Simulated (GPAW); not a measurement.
# Local fields in the sheet polarisability of InBi (honeycomb monolayer)

Wanted: the sheet polarisability of InBi (honeycomb monolayer), with cost.

Main program and level: GPAW 26.7.0; LDA and many-body steps on it, plane waves.

Most raw output is cut from this account.

### 1. Set-up

The cell holds 2 atoms: 1 In and 1 Bi. Cell: a = 4.657 Å, b = 4.657 Å, c = 11.400 Å, α = 90.0°, β = 90.0°, γ = 120.0°. Vacuum lies along c.

Coordinates:

```xyz
2
Lattice="4.6570 0.0000 0.0000 -2.3285 4.0330 0.0000 0.0000 0.0000 11.4000" Properties=species:S:1:pos:R:3
In    0.0000    2.6887    5.2932
Bi    2.3285    1.3443    6.1071
```

The structure was relaxed with LDA. The runs that relaxed it are not among those shown. Spin-orbit coupling is left out unless a step names it.

### 2. Empty states on the mesh, 12×12×1 mesh, 284 bands

This step: GPAW 26.7.0; DFT, LDA, plane waves, PAW.

The sums over transitions need many empty states on a uniform mesh; this step solves for them.

Contents of run.py:

```python
import json
import numpy as np
from gpaw.mpi import world
from gpaw import GPAW

calc = GPAW('gs.gpw').fixed_density(kpts={'size': (12, 12, 1), 'gamma': True},
    nbands=331,
    convergence={'bands': 284},
    txt='nscf.txt')
calc.write('full.gpw', mode='all')
res = {}
kpts = calc.get_ibz_k_points()
res['kpts'] = kpts
res['eigenvalues'] = [calc.get_eigenvalues(kpt=k) for k in range(len(kpts))]
res['n_electrons'] = calc.get_number_of_electrons()

if world.rank == 0:
    with open('result.json', 'w') as f:
        json.dump(res, f, default=lambda x: x.tolist())
```

On the command line:

```
$ mpirun -n 4 gpaw python run.py
```

The job ended after 4.9 min (4 MPI ranks of Arm Neoverse V2, shared host; peak memory 1.6 GiB).

Numbers from this step:

```
gap                                                           : 0.1866 eV
k of the valence top                                          : 0, 0, 0
k of the conduction bottom                                    : 0, 0, 0
least direct gap                                              : 0.1866 eV
k points computed                                             : 19
lowest point of the top converged band, above the valence top : 66.4379 eV
```

On this mesh the gap is 0.187 eV.

### 3. RPA response

The response function is computed on a frequency grid, with local fields up to the given cutoff.

This step: linear response, RPA, on LDA, plane waves, PAW.

Contents of run.py:

```python
import json
import numpy as np
from gpaw.mpi import world
from gpaw.response.df import DielectricFunction

df = DielectricFunction('full.gpw',
    ecut=50,
    nbands=284,
    eta=0.2,
    frequencies={'type': 'nonlinear', 'domega0': 0.05, 'omega2': 10.0},
    intraband=False,
    truncation='2D',
    txt='df.txt')
res = {'optical': {}, 'eels': []}
for d in 'x':
    y0, y = df.get_polarizability(direction=d, xc='RPA', filename=None)
    res['optical'][d] = [y0.real, y0.imag, y.real, y.imag]
res['w'] = df.get_frequencies()
for q_c in [[0.0833333333, 0, 0], [0.25, 0, 0], [0.5, 0, 0], [0.75, 0, 0], [1.25, 0, 0]]:
    res['eels'].append(df.get_eels_spectrum(q_c=q_c, xc='RPA', filename=None))

if world.rank == 0:
    with open('result.json', 'w') as f:
        json.dump(res, f, default=lambda x: x.tolist())
```

On the command line:

```
$ mpirun -n 4 gpaw python run.py
```

Run time: 2.8 min. Hardware: 4 MPI ranks; peak memory 3.5 GiB; 11 min of CPU time.

This step gave:

```yaml
static_polarisability_of_the_sheet_a: 81.72
the_same_without_local_fields: 84.35
```

The static value is 81.72.

The Im polarisability of the sheet has structure finer than the step of the table below, so its rows give means over 1 eV, whole bins alone (the curve runs from 0 to 39.8 eV). Peaks (eV: height): xx, no local fields 0.2: 59.8; xx, local fields 0.2: 58.7.

RPA, broadening 0.2 eV. Table of Im polarisability of the sheet by photon energy; means over each step:

```
photon energy (eV)  xx, no local fields (Å)  xx, local fields (Å)
                 1                     8.72                  8.19
                 2                     7.48                  6.51
                 3                     5.32                  4.87
                 4                     3.40                  3.09
                 5                     1.84                  1.69
                 6                     1.02                  1.01
                 7                    0.611                 0.667
                 8                    0.318                 0.352
                 9                    0.226                 0.236
                10                    0.150                 0.146
                11                    0.145                 0.118
                12                    0.135                 0.113
                13                   0.0936                0.0908
                14                   0.0779                0.0702
                15                   0.0941                0.0800
                16                   0.0983                0.0919
                17                   0.0806                0.0752
                18                   0.0623                0.0591
                19                   0.0671                0.0579
                20                   0.0669                0.0619
                21                   0.0468                0.0486
                22                   0.0420                0.0383
                23                   0.0659                0.0510
                24                   0.0798                0.0753
                25                   0.0558                0.0561
                26                   0.0546                0.0513
                27                   0.0587                0.0557
                28                   0.0540                0.0534
                29                   0.0507                0.0501
                30                   0.0473                0.0457
                31                   0.0466                0.0443
                32                   0.0453                0.0436
                33                   0.0446                0.0422
                34                   0.0460                0.0437
                35                   0.0406                0.0405
                36                   0.0345                0.0334
                37                   0.0381                0.0359
                38                   0.0374                0.0356
                39                   0.0380                0.0358
```

### 4. RPA response, local-field cutoff (12×12×1 mesh, 284 bands, screening to 5 eV, broadening 0.2 eV)

run.py, as its differences from that of step 3:

```diff
@@ -6,3 +6,3 @@
 df = DielectricFunction('full.gpw',
-    ecut=50,
+    ecut=5,
     nbands=284,
@@ -18,3 +18,3 @@
 res['w'] = df.get_frequencies()
-for q_c in [[0.0833333333, 0, 0], [0.25, 0, 0], [0.5, 0, 0], [0.75, 0, 0], [1.25, 0, 0]]:
+for q_c in [[0.5, 0, 0]]:
     res['eels'].append(df.get_eels_spectrum(q_c=q_c, xc='RPA', filename=None))
```

On the command line:

```
$ mpirun -n 4 gpaw python run.py
```

The job ended after 35 s (4 MPI ranks; peak memory 1.8 GiB; 2.3 min of CPU time).

Numbers from this step:

```
static polarisability of the sheet (Å) : 84.35
the same without local fields          : 84.35
```

The static value is 84.35.

The Im polarisability of the sheet has structure finer than the step of the table below, so its rows give means over 1 eV, whole bins alone (the curve runs from 0 to 39.8 eV). Peaks (eV: height): xx, no local fields 0.2: 59.8; xx, local fields 0.2: 59.8.

RPA, broadening 0.2 eV. The Im polarisability of the sheet by photon energy; means over each step:

```
photon energy (eV)  xx, no local fields (Å)  xx, local fields (Å)
                 1                     8.72                  8.72
                 2                     7.48                  7.48
                 3                     5.32                  5.32
                 4                     3.40                  3.40
                 5                     1.84                  1.84
                 6                     1.02                  1.02
                 7                    0.611                 0.611
                 8                    0.318                 0.318
                 9                    0.226                 0.226
                10                    0.150                 0.150
                11                    0.145                 0.145
                12                    0.135                 0.135
                13                   0.0936                0.0936
                14                   0.0779                0.0779
                15                   0.0941                0.0941
                16                   0.0983                0.0983
                17                   0.0806                0.0806
                18                   0.0623                0.0623
                19                   0.0671                0.0671
                20                   0.0669                0.0669
                21                   0.0468                0.0468
                22                   0.0420                0.0420
                23                   0.0659                0.0659
                24                   0.0798                0.0798
                25                   0.0558                0.0558
                26                   0.0546                0.0546
                27                   0.0587                0.0587
                28                   0.0540                0.0540
                29                   0.0507                0.0507
                30                   0.0473                0.0473
                31                   0.0466                0.0466
                32                   0.0453                0.0453
                33                   0.0446                0.0446
                34                   0.0460                0.0460
                35                   0.0406                0.0406
                36                   0.0345                0.0345
                37                   0.0381                0.0381
                38                   0.0374                0.0374
                39                   0.0380                0.0380
```

### 5. RPA response, fewer bands (12×12×1 mesh, 16 bands, screening to 50 eV, broadening 0.2 eV)

run.py, as its differences from that of step 4:

```diff
@@ -6,4 +6,4 @@
 df = DielectricFunction('full.gpw',
-    ecut=5,
-    nbands=284,
+    ecut=50,
+    nbands=16,
     eta=0.2,
@@ -18,3 +18,3 @@
 res['w'] = df.get_frequencies()
-for q_c in [[0.5, 0, 0]]:
+for q_c in []:
     res['eels'].append(df.get_eels_spectrum(q_c=q_c, xc='RPA', filename=None))
```

On the command line:

```
$ mpirun -n 4 gpaw python run.py
```

Wall time 4.5 s (4 MPI ranks); peak memory 1.9 GiB.

This step gave:

```
static polarisability of the sheet (Å) : 80.77
the same without local fields          : 83.87
```

### 6. RPA response, scissors (12×12×1 mesh, 284 bands, screening to 50 eV, broadening 0.2 eV)

run.py, as its differences from that of step 5:

```diff
@@ -7,3 +7,3 @@
     ecut=50,
-    nbands=16,
+    nbands=284,
     eta=0.2,
@@ -12,2 +12,3 @@
     truncation='2D',
+    eshift=0.5,
     txt='df.txt')
```

On the command line:

```
$ mpirun -n 4 gpaw python run.py
```

Run time: 22 s. Hardware: 4 MPI ranks; peak memory 3.3 GiB.

This step gave:

```yaml
static_polarisability_of_the_sheet_a: 46.66
the_same_without_local_fields: 47.91
```

The static value is 46.66.

### 7. RPA response, no empty band (12×12×1 mesh, 14 bands, screening to 30 eV, broadening 0.2 eV)

run.py, as its differences from that of step 6:

```diff
@@ -6,4 +6,4 @@
 df = DielectricFunction('full.gpw',
-    ecut=50,
-    nbands=284,
+    ecut=30,
+    nbands=14,
     eta=0.2,
@@ -12,3 +12,2 @@
     truncation='2D',
-    eshift=0.5,
     txt='df.txt')
```

On the command line:

```
$ mpirun -n 4 gpaw python run.py
```

Run time: 3.3 s. Hardware: 4 MPI ranks; peak memory 0.89 GiB.

This step gave:

* static polarisability of the sheet (Å): 0
* the same without local fields: 0

The run ended normally, though the input holds a fault or crude settings.

The fault put into this input: no empty band.

### 8. The runs together

Times are wall times on 4 MPI ranks of Arm Neoverse V2, shared host, good to a factor of about two.

The polarisability of a sheet is α = (ε − 1) L / 4π, with L the height of the cell, and does not depend on L.

```
                                                                                             run  static polarisability (Å)  without local fields     time
                                                                                    RPA response                      81.72                 84.35  2.8 min
RPA response, local-field cutoff (12×12×1 mesh, 284 bands, screening to 5 eV, broadening 0.2 eV)                      84.35                 84.35     35 s
       RPA response, fewer bands (12×12×1 mesh, 16 bands, screening to 50 eV, broadening 0.2 eV)                      80.77                 83.87    4.5 s
         RPA response, scissors (12×12×1 mesh, 284 bands, screening to 50 eV, broadening 0.2 eV)                      46.66                 47.91     22 s
```

### 9. What came out

| Property | Result |
| --- | --- |
| RPA response | static polarisability (Å) 81.72 |
| RPA response, local-field cutoff (12×12×1 mesh, 284 bands, screening to 5 eV, broadening 0.2 eV) | static polarisability (Å) 84.35 |
| RPA response, fewer bands (12×12×1 mesh, 16 bands, screening to 50 eV, broadening 0.2 eV) | static polarisability (Å) 80.77 |
| RPA response, scissors (12×12×1 mesh, 284 bands, screening to 50 eV, broadening 0.2 eV) | static polarisability (Å) 46.66 |

In words: In the optical limit the electronic static polarisability (Å) is 81.72, against 84.35 without local fields. RPA response, local-field cutoff (12×12×1 mesh, 284 bands, screening to 5 eV, broadening 0.2 eV): static polarisability (Å) = 84.35. RPA response, fewer bands (12×12×1 mesh, 16 bands, screening to 50 eV, broadening 0.2 eV): static polarisability (Å) = 80.77. RPA response, scissors (12×12×1 mesh, 284 bands, screening to 50 eV, broadening 0.2 eV): static polarisability (Å) = 46.66. ε(0) converges slowly with a Γ-centred mesh, and this one is not shown settled. Unless a shift is named, the levels are those of the density functional, and only a kernel with a long-range part can bind an exciton.

[Paths, hosts, dates, memory and timing lines, banners, echoed tables and standing remarks are left out of the program output.]

[Logs are printed without paths, hosts, clocks, repeated set-up lines and the standing remarks that a program may print on its own settings, such as how far it seeks lower states.]

[Runs of the session that timed out or met a known fault of the program may be left out.]

[Hosts, paths, dates, database ids (printed as entryN), source tags and the programs' standing remarks are cut or masked in the printed files.]
